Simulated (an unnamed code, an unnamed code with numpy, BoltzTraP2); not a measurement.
# Strain and the band edges of MgPbO2 (invented, alpha-NaFeO2 type), part 2 of 2

Wanted: volume and shear deformation potentials of MgPbO2 (invented, alpha-NaFeO2 type), with elastic constants from the same runs. The cell was relaxed beforehand at this level; its volume lies 1.0 % over that of the starting entry.

unnamed code; DFT PBEsol, scalar-relativistic, plane waves, PAW.

So far. Step 5 (Strained cell: uniform, -0.5 %): The pressure is 1.85 GPa.

## 8. Strained cell: along z, +0.5 % (continued)

From the run's Fermi level; bands 1 to 18 are filled. Levels at the listed points:

| k1 | k2 | k3 | band 16 (eV) | band 17 (eV) | band 18 (eV) | band 19 (eV) | band 20 (eV) | band 21 (eV) |
| --- | --- | --- | --- | --- | --- | --- | --- | --- |
| 0 | 0.5 | 0.5 | -2.529 | -2.019 | -1.978 | 0.1837 | 5.555 | 5.922 |
| 0.5 | 0 | 0.5 | -2.529 | -2.019 | -1.978 | 0.1837 | 5.555 | 5.922 |
| 0.5 | 0.5 | 0 | -2.529 | -2.019 | -1.978 | 0.1837 | 5.555 | 5.922 |
| 0.5 | 0.5 | 0.5 | -1.737 | -1.737 | -0.2108 | 1.156 | 7.007 | 8.686 |

## 9. Strained cell: along z, -0.5 %

The opposite sign, so that central differences cancel the even orders.

File input.yaml:

```yaml
crystal:
  lattice:
    - [1.6382847212, 0.9458642988, 5.6485950439]
    - [-1.6382847212, 0.9458642988, 5.6485950439]
    - [0.0, -1.8917280756, 5.6485951304]
  atoms:
    - { symbol: Mg, position: [1.0, 0.0, 0.0] }
    - { symbol: Pb, position: [0.5, 0.5, 0.5] }
    - { symbol: O, position: [0.2682486343, 0.2682486343, 0.2682486343] }
    - { symbol: O, position: [0.7317513657, 0.7317513657, 0.7317513657] }
kpoints:
  mp_grid: { grid: [9, 9, 9] }
hamiltonian:
  xc: pbesol
scf:
  occupations: { method: gaussian, width: 0.01 }
  n_extra_bands: 7
output:
  forces: true
  stress: true
  eigenvalues: true
  eigenstates:
    kpoints: [[0.0, 0.5, 0.5], [0.5, 0.0, 0.5], [0.5, 0.5, 0.0], [0.5, 0.5, 0.5]]
  write_potential: true
  volumetric_format: npy
relax:
  adjacent_minimum: "off"
  f_tol: 0.002
  max_steps: 30
```

The run is started by

```bash
$ dft run input.yaml --threads 2 --pin off --max-ram 5120MiB --backend cpu --events-out ev --progress --plain --runs-dir out
```

Numbers of over 12 decimals in the logs are rounded to 6 here.

The program printed:

```text
[...]
Crystal: 4 atoms, lattice volume = 52.518 Å³
Basis set: ecut = 420 eV, 1051 PW (Γ), FFT grids on a1−a2, a2, −a2+a3, exchange–correlation on 48×80×48 points (8 copies of the dense FFT grid, shifted against one another)
Bands: 25, of which v1, the nominal top of the filled ones, is band 18 counted from 1 (17 counted from 0)
Symmetry: 12 space group operations
[...]
--- Relaxed structure (2 steps of the walk, 2 accepted, 0 SCFs on fresh bases) ---
  F+E_penalty+E_count = -14790.27865620 eV   max|allowed force component| = 8.512e-4 eV/Å
  atoms:
    - { symbol: Mg, position: [1.0, 1.1102230246251565e-16, -5.551115123125783e-17] }
    - { symbol: Pb, position: [0.5, 0.5, 0.5] }
    - { symbol: O, position: [0.268338, 0.268338, 0.268338] }
    - { symbol: O, position: [0.731662, 0.731662, 0.731662] }
[key lines of the parts left out:]
SCF converged after 6 iterations
Free energy (F): -14790.278656 eV
Fermi energy:    10.711677 eV
P = ⅓ Tr σ = 0.6795 GPa (6.795 kbar)
```

The job ended after 7.7 s (2 threads of Arm Neoverse V1, shared host; peak memory 0.39 GiB; 15 s of CPU time).

From the run's Fermi level; bands 1 to 18 are filled. Levels at the listed points:

| k1 | k2 | k3 | band 16 (eV) | band 17 (eV) | band 18 (eV) | band 19 (eV) | band 20 (eV) | band 21 (eV) |
| --- | --- | --- | --- | --- | --- | --- | --- | --- |
| 0 | 0.5 | 0.5 | -2.546 | -2.093 | -2.019 | 0.1915 | 5.543 | 5.92 |
| 0.5 | 0 | 0.5 | -2.546 | -2.093 | -2.019 | 0.1915 | 5.543 | 5.92 |
| 0.5 | 0.5 | 0 | -2.546 | -2.093 | -2.019 | 0.1915 | 5.543 | 5.92 |
| 0.5 | 0.5 | 0.5 | -1.819 | -1.819 | -0.2159 | 1.114 | 7.01 | 8.628 |

## 10. Deformation potentials

Levels of different cells share no zero. Differences between bands need none; single edges are taken against a deep semicore band.

This step: DFT PBEsol, scalar-relativistic, plane waves, PAW (unnamed code with numpy post-processing).

This step gave:

- modulus for uniform scaling (Voigt): 118.9 GPa
- conduction volume potential: 4.172 eV, from the deepest semicore band
- valence volume potential: 2.017 eV, from the deepest semicore band
- longitudinal constants: 180.8, 180.8, 247.7 GPa, along x, y and z of the run's Cartesian frame, ions relaxed
- effective acoustic potentials: 6.72, 3.77 eV, electrons and holes, as the scattering model takes them: the volume part, with a shear part where a uniaxial potential or b and d were obtained; below cubic symmetry the r.m.s. over the strain directions that were run, each counted once
- bulk modulus: 116.7 GPa
- volume deformation potential of the gap: 2.155 eV, dE_gap/dlnV
- pressure coefficient of the gap: -22.9 meV/GPa

Central differences at +-0.005; hydro per unit volume strain; mean over a degenerate set; potential at the nuclei: smooth potential under a Gaussian of 0.2 Å, mean over atoms; neither reference gives absolute potentials. Deformation, by row:

| strain | band | point | kx (Å⁻¹) | ky (Å⁻¹) | kz (Å⁻¹) | dE/d(strain), from the electrostatic potential at the nuclei (eV) | the same from the deepest semicore band (eV) | lowest branch less the mean (eV) | highest branch less the mean (eV) |
| --- | --- | --- | --- | --- | --- | --- | --- | --- | --- |
| hydro | conduction | F | 0.959 | 0.554 | -0.369 | - | 4.172 | - | - |
| hydro | valence | T | 0 | 0 | -0.553 | - | 2.017 | - | - |
| xx | conduction | F | 0.959 | 0.554 | -0.369 | - | 9.508 | - | - |
| xx | conduction | F | 0 | -1.107 | -0.369 | - | 6.104 | - | - |
| xx | valence | T | 0 | 0 | -0.553 | - | 4.469 | - | - |
| zz | conduction | F | 0.959 | 0.554 | -0.369 | - | -4.207 | - | - |
| zz | valence | T | 0 | 0 | -0.553 | - | -2.916 | - | - |

One per cent more volume, by uniform scaling, moves the gap of 0.40 eV by +22 meV.

## 11. Outcome

| Quantity | Value |
| --- | --- |
| modulus for uniform scaling (Voigt) | 118.9 GPa |
| conduction volume potential | 4.172 eV, from the deepest semicore band |
| valence volume potential | 2.017 eV, from the deepest semicore band |
| longitudinal constants | 180.8, 180.8, 247.7 GPa, along x, y and z of the run's Cartesian frame, ions relaxed |
| effective acoustic potentials | 6.72, 3.77 eV, electrons and holes, as the scattering model takes them: the volume part, with a shear part where a uniaxial potential or b and d were obtained; below cubic symmetry the r.m.s. over the strain directions that were run, each counted once |
| bulk modulus | 116.7 GPa |
| volume deformation potential of the gap | 2.155 eV, dE_gap/dlnV |
| pressure coefficient of the gap | -22.9 meV/GPa |

In words: The gap changes by 2.15 eV per unit of uniform volume strain, and by -23 meV per GPa of hydrostatic pressure. Uniform shrinking of the cell narrows the gap. Pressure strains the axes unevenly, so the pressure coefficient follows from the strain along each axis and is not the volume potential over the bulk modulus. Differences between bands need no reference. Shifts of a single edge depend on the reference, and the one used here is not absolute. Spin–orbit coupling is left out, which can shift and split bands of the heavier elements. The structure was built on a prototype and is not known to exist; its stability against other structures was not tested. Heavy hole masses rest on level differences of a few meV, which the changing plane-wave count disturbs at this cutoff; they can be off by a quarter. Below cubic symmetry pressure strains the axes unequally, so the pressure coefficient is built from the potentials along the axes and differs from −a/B.

[Launcher and loader lines and one remark on files are left out of these logs.]

[Logs are printed without paths, hosts, clocks, repeated set-up lines and the standing remarks that a program may print on its own settings, such as how far it seeks lower states.]

[Hosts, paths, dates, database ids (printed as entryN), source tags and the programs' standing remarks are cut or masked in the printed files.]
